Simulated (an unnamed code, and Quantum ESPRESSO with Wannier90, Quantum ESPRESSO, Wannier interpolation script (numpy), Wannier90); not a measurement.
**free-standing triangular Cr monolayer, spacing 2.867 A: Hall conductivities by two programs**

The same cell of free-standing triangular Cr monolayer, spacing 2.867 A goes through two programs. Which numbers are robust?

Program: unnamed code, and Quantum ESPRESSO with Wannier90. Level of theory: PBEsol, plane waves, spinors with spin–orbit coupling; Wannier interpolation. Results are calculated unless marked as measured.

### 1. The starting structure

The cell holds 1 atom: 1 Cr. Cell: a = 2.867 Å, b = 2.867 Å, c = 14.000 Å, α = 90.0°, β = 90.0°, γ = 120.0°. model lattice. Vacuum lies along c.

 

### 2. SCF on spinors, the unnamed code

Without spin–orbit coupling the anomalous Hall conductivity of a collinear magnet vanishes, so the run uses two-component states. It also sets the energy scale for the windows of the Wannier step. With the coupling on, the direction of the moments lowers the symmetry and decides which components may be finite. A path through the zone is solved too, as a test for the model.

Starting order: parallel moments, majority spin along (0.00, 0.00, 1.00).

Contents of input.yaml:

```yaml
crystal:
  lattice:
    - [2.867, 0.0, 0.0]
    - [-1.4335, 2.482895, 0.0]
    - [0.0, 0.0, 14.0]
  atoms:
    - { symbol: Cr, position: [0.0, 0.0, 0.5], spin: 2.5, spin_axis: [0.0, 0.0, 1.0] }
kpoints:
  mp_grid: { grid: [8, 8, 1] }
  band_path:
    path:
      - [0.0, 0.0, 0.0]
      - [0.4999999874, 1.69e-08, 0.0]
      - [0.3333333249, 0.3333333586, 0.0]
      - [0.0, 0.0, 0.0]
    npoints: 15
scf:
  occupations: { method: fermi_dirac, width: 0.05 }
  n_extra_bands: 14
  max_iter: 120
hamiltonian:
  xc: pbesol
  pseudopotentials: { kind: nc_fr }
magnetization:
  noncollinear: true
  spin_orbit: true
basis:
  ecutwfc: 1020.0
output:
  write_bands: true
  eigenvalues: true
checkpoint:
  write: ck
```

Launch:

```console
> dft run input.yaml --threads 2 --pin off --max-ram 6144MiB --backend cpu --events-out ev --progress --plain --runs-dir out
```

Numbers of over 12 decimals in the logs are rounded to 6 here.

The log of the run:

```text
Warning: basis.ecutwfc = 1020 eV is below the records' recommended 1278.935154 eV, and the density's cutoff is lower with it unless basis.ecutrho_ratio is high enough to keep the records' density cutoff: compare with a run at a higher cutoff
scf.n_extra_bands = 14 over 14 filled bands (N_el = 14.0): the run solves 28 bands
Engine: dft, aarch64-unknown-linux-gnu
Pseudopotentials: kind: nc_fr
[...]
k-point 0: bands = [... 10 lower, -2.8316, -2.5305, -2.4617, -1.4168, -1.4005, -1.3780, 0.0747, 0.3567, ... 10 higher]
  k-point 1: bands = [... 10 lower, -2.7149, -2.6486, -2.2758, -2.1950, -1.4448, -0.3602, 0.1497, 0.5368, ... 10 higher]
  k-point 2: bands = [... 10 lower, -2.8980, -2.7919, -2.3466, -1.7122, -1.5571, 0.1357, 0.1968, 1.0422, ... 10 higher]
  k-point 9: bands = [... 10 lower, -2.6346, -2.3693, -1.7915, -0.6290, 0.0361, 0.5817, 1.3295, 2.0635, ... 10 higher]
[key lines of the parts left out:]
SCF converged after 11 iterations
Magnetization: |M| = 4.5179 μB,  M = (-0.0000, +0.0000, +4.5179) μB
Free energy (F): -2416.129383 eV
Fermi energy:    -1.278760 eV
```

The job ended after 31 s (2 threads of Arm Neoverse V2, shared host; peak memory 0.79 GiB; 62 s of CPU time).

Numbers from this step:

```yaml
fermi_energy: -1.279 eV
magnetization: 4.518 μB
```

The run ends ferromagnetic, in the typed pattern.

The cutoff lies under the one recommended for these potentials, to save time; total energies need not be converged at it.

### 3. Overlaps and projections

The dense sums are done on a tight-binding model made from this coarse mesh. The frozen window covers the Fermi energy, where the model has to be best; the outer window reaches high to give the trial orbitals states to project on.

Trial orbitals: Cr 4s, Cr 4p and Cr 3d (18 spinor functions). The windows are counted from the Fermi energy of the run before: outer to 38.0 eV above it, frozen to 3.0 eV.

input.yaml, the sections that differ from step 2:

```yaml
kpoints:
  mp_grid: { grid: [8, 8, 1] }
checkpoint:
  read: ck
  post_process_only: true
output:
  wannier:
    kmesh: [6, 6, 1]
    projections:
      - { species: Cr, l: s, shell: 4 }
      - { species: Cr, l: p, shell: 4 }
      - { species: Cr, l: d, shell: 3 }
    seedname: w
    disentanglement:
      window: [-6.67, 36.72]
      frozen_window: [-6.67, 1.72]
      conv_tol: 1.0e-07
      mix: 0.5
    minimise: true
    conv_tol: 1.0e-05
    max_iter: 1500
    write_tb: true
    ahc: { kmesh: [18, 18, 1], sigma_tolerance_s_per_cm: 50.0 }
# crystal, scf, hamiltonian, magnetization, basis: as in step 2
```

The log of the run:

```text
[...]
Cr: the file doesn't list 4p, so it is added from the neutral free atom
[...]
Crystal: 1 atoms, lattice volume = 99.658 Å³
Basis set: ecut = 1020 eV, 7399 PW (Γ)
Bands: 28, of which v1, the nominal top of the filled ones, is band 14 counted from 1 (13 counted from 0)
Symmetry: 12 space group operations + 12 with time reversal
[...]
k-points: 10 of 64 (time reversal used)
[...]
k-point 2: bands = [... 10 lower, -2.8980, -2.7919, -2.3466, -1.7122, -1.5571, 0.1357, 0.1968, 1.0422, ... 10 higher]
  k-point 9: bands = [... 10 lower, -2.6346, -2.3693, -1.7915, -0.6290, 0.0361, 0.5817, 1.3295, 2.0635, ... 10 higher]
Wannier search: line search 1 of at most 1500: gauge-dependent spread (as the search counts it) 10.5751076 Å², largest recent change 3.2e0 Å² and fall left 1.0e-1 Å² against conv_tol 1.0e-5 Å², 0 stops escaped
[key lines of the parts left out:]
Magnetization: |M| = 4.5179 μB,  M = (-0.0000, +0.0000, +4.5179) μB
Free energy (F): -2416.129383 eV
Fermi energy:    -1.278760 eV
```

Elapsed: 5.1 min, on 2 threads; peak memory 2.5 GiB; 10 min of CPU time.

Read from the output:

```
gauge-invariant spread                         : 15.43 Å²
total spread                                   : 19.73 Å²
line searches of the spread                    : 51
subspace iterations                            : 106
mean miss of frozen states between mesh points : 0.01194 eV
```

### 4. Interpolation on dense meshes

Now the model is summed over the zone. Several meshes show the convergence; the finer ones use the symmetry of the state to skip equivalent points.

A script picks the subspace from the projections, lowers the spread by a short descent, and takes spin and orbital operators from the orthonormalised projections. Pairs of states closer than 0.02 eV are damped in the spin and orbital sums (the key broadening serves the optics alone). Meshes are rounded to multiples of the Wannier mesh, and the results are averaged over the point group, which imposes its zeros and equalities. The tops of the windows are set anew from the energies on the Wannier mesh. The key l_leaves_out drops the listed p shells from the orbital operator. The cell holds 14.0 Å along the normal, vacuum included. Logs give S/cm of that cell; tables and results give the sheet's conductance, and components with a current or field along the normal have no meaning. The axis is that of the majority spin, which the programs print as a positive magnetization.

Contents of berry.in:

```
seed = w
model = projections
fermi_energy = -1.27876
temperature = 200
threads = 2
electrons = 6
moments = -0.000 0.000 3.521
meshes = 66 66 1  138 138 1  210 210 1
reduce_mesh = true
outer_window = -6.67 36.42
frozen_window = -6.67 1.72
subspace_iterations = 15
spread_steps = 150
start = atomic
l_leaves_out = 2  # p shells of the metals
broadening = 0.1
plane = -0.5 -0.5 -0.0  1 0 0  0 1 0
plane_points = 61
node_window = 0.2
node_mesh = 14
tight_binding_limit = true
bands_file = bands.tsv
path = 0 0 0  0.49999999 1.69e-08 0  0.33333332 0.33333336 0  0 0 0
check_window = 1.5
```

Launch:

```console
> python berry.py berry.in
```

The log of the run:

```text
Wannier interpolation of Berry-phase quantities

 bands 139, functions 18, k-points 36 (6 6 1), neighbours 8
 states in the outer window: 101 to 128; frozen: 9 to 12
 subspace: Omega_I = 15.4051 A^2 after 15 iterations; least singular value of the projections 7.35e-02; spread descent 150 steps; share on the trial orbitals 0.9480
 total spread 20.5485 A^2
   n      centre (A)                     spread (A^2)
   1   -0.1353   -0.1366    6.0827     1.6836
   2   -0.0515    0.0502    5.9964     1.4007
   3   -0.1324   -0.1338    7.9213     1.6866
   4   -0.0472    0.0459    8.0125     1.4007
   5    0.6593   -0.0786    6.9914     1.2584
   6    0.6590    0.1445    6.9757     1.2524
[...]
sums are averaged over 24 operations of the point group (12 with time reversal)
 Fermi level of the model for 6 electrons at 200 K: -1.3193 eV (-41 meV from the typed one)

 bands on the path within 1.5 eV of the Fermi level: miss against the run's own, r.m.s. 13.7 meV, largest 82 meV (498 levels)
 model ready after 5 s

 anomalous Hall conductivity at the Fermi level (S/cm)
   mesh            T = 0: yz          zx          xy    |  T: yz          zx          xy       seconds   points summed
   66   66    1          0.0         0.0       -73.0  |         0.0         0.0       -96.2       1.1      4356
  138  138    1          0.0         0.0       -72.1  |         0.0         0.0       -97.5       0.5      2016
  210  210    1          0.0         0.0       -83.4  |         0.0         0.0       -94.7       1.1      4320
 mesh 66 66 1: spin Hall z:xy x:yz y:zx      41.6       1.1       0.8; orbital     498.5     -93.8     143.3; Nernst   0.000   0.000  -0.505
 mesh 138 138 1: spin Hall z:xy x:yz y:zx      40.5       1.1       0.7; orbital     506.1     -93.7     140.9; Nernst   0.000   0.000  -0.710
 mesh 210 210 1: spin Hall z:xy x:yz y:zx      40.0       1.1       0.7; orbital     506.1     -93.7     141.2; Nernst   0.000   0.000  -0.605
 without the off-diagonal position elements, mesh 138 138 1, at T:         0.0         0.0       -99.9
 largest part removed by the averaging on the shifted mesh 66 66 1 (noise of model and mesh): ahc 0, shc 0, ohc 5

 at the Fermi level, T = 200 K: states below 6.000, density of states 0.908 /eV a cell
 anomalous Nernst conductivity yz zx xy (A/(m K)):     0.000     0.000    -0.605
 plasma energies xx yy zz (eV):    2.851    2.851    0.000
 spin moment of the model (muB):    0.000    0.000    4.534
 orbital moment about the atoms (muB):   0.0000   0.0000  -0.0210
 spin Hall conductivity ((hbar/e) S/cm); rows current, columns field
   x         0.0        0.0        0.0
             0.0        0.0        1.1
             0.0       -0.7        0.0
   y         0.0        0.0       -1.1
             0.0        0.0        0.0
             0.7        0.0        0.0
   z         0.0       40.0        0.0
           -40.0        0.0        0.0
             0.0        0.0        0.0
 orbital (atom-centred) Hall conductivity ((hbar/e) S/cm); rows current, columns field
   x         0.0        0.0        0.0
             0.0        0.0      -93.7
             0.0     -141.2        0.0
   y         0.0        0.0       93.7
             0.0        0.0        0.0
           141.2        0.0        0.0
   z         0.0      506.1        0.0
          -506.1        0.0        0.0
             0.0        0.0        0.0
[...]
curvature map on 61 x 61 points: largest |Omega| x y z (A^2)        0.0        0.0       96.5

 touching points of neighbouring bands within 0.2 eV: 2 found (0 s; the search isn't exhaustive)
    k (fractional)              lower band  E-EF (eV)  Chern number
   0.0821   0.4675   0.0000        5      -0.107 line or unresolved
   0.4778   0.0810   0.0000        5      -0.113 line or unresolved

 done after 9 s
```

It took 9.5 s on 2 threads; peak memory 0.45 GiB; 13 s of CPU time.

Counting electrons on the dense mesh moves the Fermi energy by -41 meV from the typed one; the mesh and smearing of the self-consistent run and the miss of the model all enter. All sums of the script use the moved value.

The model follows the run's bands within 1.5 eV of the Fermi energy to 14 meV r.m.s. and 82 meV at worst, inside the 50 and 400 meV that were set as limits.

On the meshes from coarse to fine the Hall conductance at 200 K reads -0.348, -0.352 and -0.342 e²/h. The last step changes it by about 3 %, so at the Fermi energy the sum has settled for this model.

On the meshes from coarse to fine the spin Hall component z:xy at 200 K reads 0.150, 0.146 and 0.145 (hbar/e) e²/h. The last step changes it by about 1 %, so at the Fermi energy the sum has settled for this model.

T = 200 K, mesh [210, 210, 1]. Table of anomalous Hall conductivity, xy by shift of the Fermi energy, zero at the neutral filling:

```tsv
shift of the Fermi energy (eV)	anomalous Hall conductivity, xy (e²/h)
-1.50	-0.005
-1.35	1.12
-1.20	0.905
-1.05	0.289
-0.95	-0.12
-0.80	0.054
-0.65	0.226
-0.50	-0.773
-0.35	-0.089
-0.20	-0.176
-0.05	-0.709
0.00	-0.342
0.05	-0.219
0.20	-0.172
0.35	-0.28
0.50	-1.49
0.65	-0.228
0.80	-0.249
0.95	-0.087
1.05	0.313
1.20	-0.024
1.35	-0.043
1.50	-0.213
```

T = 200 K, mesh [210, 210, 1]. Table of spin Hall conductivity, z:xy by shift of the Fermi energy, zero at the neutral filling:

```tsv
shift of the Fermi energy (eV)	spin Hall conductivity, z:xy ((hbar/e) e²/h)
-1.50	-0.108
-1.35	-0.452
-1.20	-0.438
-1.05	-0.143
-0.95	-0.066
-0.80	-0.026
-0.65	-0.076
-0.50	0.056
-0.35	0.016
-0.20	0.08
-0.05	0.263
0.00	0.145
0.05	0.096
0.20	0.072
0.35	0.115
0.50	0.562
0.65	0.08
0.80	-0.031
0.95	-0.033
1.05	0.103
1.20	0.008
1.35	0.014
1.50	0.068
```

### 5. Self-consistent run, Quantum ESPRESSO

The second program starts from the same cell and the same pattern of moments (typed as fractions of the valence charge, somewhat larger).

Starting order: parallel moments, majority spin along (0.00, 0.00, 1.00).

Contents of scf.in:

```
&control
  calculation = 'scf', prefix = 'w', outdir = './tmp', pseudo_dir = './pseudo'
/
&system
  ibrav = 0, nat = 1, ntyp = 1
  ecutwfc = 80
  occupations = 'smearing', smearing = 'fd', degauss = 0.003675
  nbnd = 29
  noncolin = .true., lspinorb = .true.
  starting_magnetization(1) = 0.268, angle1(1) = 0.0000, angle2(1) = 0.0000
/
&electrons
  conv_thr = 1e-09, mixing_beta = 0.4, mixing_mode = 'plain', electron_maxstep = 100
/
CELL_PARAMETERS angstrom
 2.86700000 0.00000000 0.00000000
 -1.43350000 2.48289500 0.00000000
 0.00000000 0.00000000 14.00000000
ATOMIC_SPECIES
 Cr 1.0 Cr.upf
ATOMIC_POSITIONS crystal
 Cr 0.00000000 0.00000000 0.50000000
K_POINTS automatic
 8 8 1 0 0 0
```

Launch:

```console
> OMP_NUM_THREADS=1 mpirun -n 2 pw.x -nk 2 -in scf.in > scf.out
```

The log of the run:

```text
[excerpt: banner, timings and solver notes left out]
Program PWSCF v.7.5 starts
     bravais-lattice index     =            0
     lattice parameter (alat)  =       5.4178  a.u.
     unit-cell volume          =     672.5285 (a.u.)^3
     number of atoms/cell      =            1
     number of atomic types    =            1
     number of electrons       =        14.00
     number of Kohn-Sham states=           29
[...]
Called by *egterg:
     Called by h_psi:
     General routines
     Parallel routines
=------------------------------------------------------------------------------=
   JOB DONE.
=------------------------------------------------------------------------------=
=------------------------------------------------------------------------------=
   JOB DONE.
=------------------------------------------------------------------------------=
[key lines of the parts left out:]
total magnetization       =    -0.00    -0.00     4.52 Bohr mag/cell
!    total energy              =    -177.58489310 Ry
the Fermi energy is    -1.2779 ev
convergence has been achieved in  10 iterations
```

Hardware: 2 MPI ranks.

Read from the output:

```
Fermi energy           : -1.278 eV
magnetization          : 0, 0, 4.52 μB
absolute magnetization : 4.52 μB
```

The run ends ferromagnetic, in the typed pattern.

### 6. Non-self-consistent run

This interface needs every point of a uniform mesh, without symmetry, and many empty states for the outer window.

Contents of nscf.in:

```
&control
  calculation = 'nscf', prefix = 'w', outdir = './tmp', pseudo_dir = './pseudo', verbosity = 'low'
/
&system
  ibrav = 0, nat = 1, ntyp = 1
  ecutwfc = 80
  occupations = 'smearing', smearing = 'fd', degauss = 0.003675
  nbnd = 89
  noncolin = .true., lspinorb = .true.
  starting_magnetization(1) = 0.268, angle1(1) = 0.0000, angle2(1) = 0.0000
  nosym = .true., noinv = .true.
/
&electrons
  conv_thr = 1e-09, mixing_beta = 0.4, mixing_mode = 'plain', electron_maxstep = 100, diago_full_acc = .true.
/
CELL_PARAMETERS angstrom
 2.86700000 0.00000000 0.00000000
 -1.43350000 2.48289500 0.00000000
 0.00000000 0.00000000 14.00000000
ATOMIC_SPECIES
 Cr 1.0 Cr.upf
ATOMIC_POSITIONS crystal
 Cr 0.00000000 0.00000000 0.50000000
K_POINTS crystal
36
 0.0000000000 0.0000000000 0.0000000000 0.02777778
 0.0000000000 0.1666666667 0.0000000000 0.02777778
 0.0000000000 0.3333333333 0.0000000000 0.02777778
 ... (the rest of the uniform mesh)
```

Launch:

```console
> OMP_NUM_THREADS=1 mpirun -n 2 pw.x -nk 2 -in nscf.in > nscf.out
```

The log of the run:

```text
[excerpt: banner, timings and solver notes left out]
[banner, memory and clock lines left out]
     bravais-lattice index     =            0
     lattice parameter (alat)  =       5.4178  a.u.
     unit-cell volume          =     672.5285 (a.u.)^3
     number of atoms/cell      =            1
     number of atomic types    =            1
     number of electrons       =        14.00
     number of Kohn-Sham states=           89
     kinetic-energy cutoff     =      80.0000  Ry
     charge density cutoff     =     320.0000  Ry
[...]
20.3461  20.7956  20.8233  21.0443  21.3684  21.3972  21.4559  21.4675
    21.4883  21.5214  21.5329  22.0993  22.4209  22.6717  23.8517  24.2197
    25.1029  25.2806  25.7824  26.2115  26.2439  26.4983  26.7127  26.7845
    26.7995  27.4631  27.4756  27.5913  28.2668  28.7150  28.9109  29.0855
    29.2237
     the Fermi energy is    -1.2403 ev
     (compare with:    -1.2779 eV, computed in scf)
     XML data file, pseudopotentials, collected wavefunctions
```

Hardware: 2 MPI ranks.

### 7. The interface to Wannier90

Overlaps between neighbouring points give spreads and the position operator; the spin matrices serve the spin current.

Contents of pw2wan.in:

```
&inputpp
  outdir = './tmp', prefix = 'w', seedname = 'w'
  write_mmn = .true., write_amn = .true., write_spn = .true., spn_formatted = .true.
/
```

Launch:

```console
> OMP_NUM_THREADS=1 mpirun -n 2 pw2wannier90.x -in pw2wan.in > pw2wannier90.out
```

The log of the run:

```text
[excerpt: banner, timings and solver notes left out]
[banner, memory and clock lines left out]
     Reading nscf_save data
     ./tmp/w.save/
     IMPORTANT: XC functional enforced from input :
     Exchange-correlation= PBESOL
                           (   1   4  10   8   0   0   0)
     Any further DFT definition will be discarded
     Please, verify this is what you really want
     Reading collected, re-writing distributed wavefunctions
      Spin CASE ( non-collinear )
  Wannier mode is: standalone
  -----------------
  *** Reading nnkp
  -----------------
[...]
0.000000    0.000000    2.441577  1  1  1    1.000000
[... cut ...]
  *** Compute  A projections
  Number of local k points =       36
  AMN calculated
  ---------------
  *** Compute  M
  ---------------
  Number of local k points =       36
  MMN calculated
  ------------------
  *** Compute  Spin
  ------------------
  Number of local k points =       36
  SPIN calculated
  *** Orbital terms are not computed
  *** SHC terms are not computed
  ----------------
  *** Write bands
  ----------------
  *** Plot info is not printed
  *** Parity info is not printed
  ------------
  *** Stop pp
  ------------
     Internal routines:
     Internal routines:
```

(Continued in part 2 of 2.)

[Logs and program files are shortened in this print: banners, set-up blocks, solver, clock and traceback lines can be left out without a mark of their own.]

[Logs are printed without paths, hosts, clocks, repeated set-up lines and the standing remarks that a program may print on its own settings, such as how far it seeks lower states.]

[Hosts, paths, dates, database ids (printed as entryN), source tags and the programs' standing remarks are cut or masked in the printed files.]

[Where a cell is said to come from a database of computed structures, the database is the Materials Project.]

[Lattice constants of own cells that a recipe calls measured were typed without a cited source.]
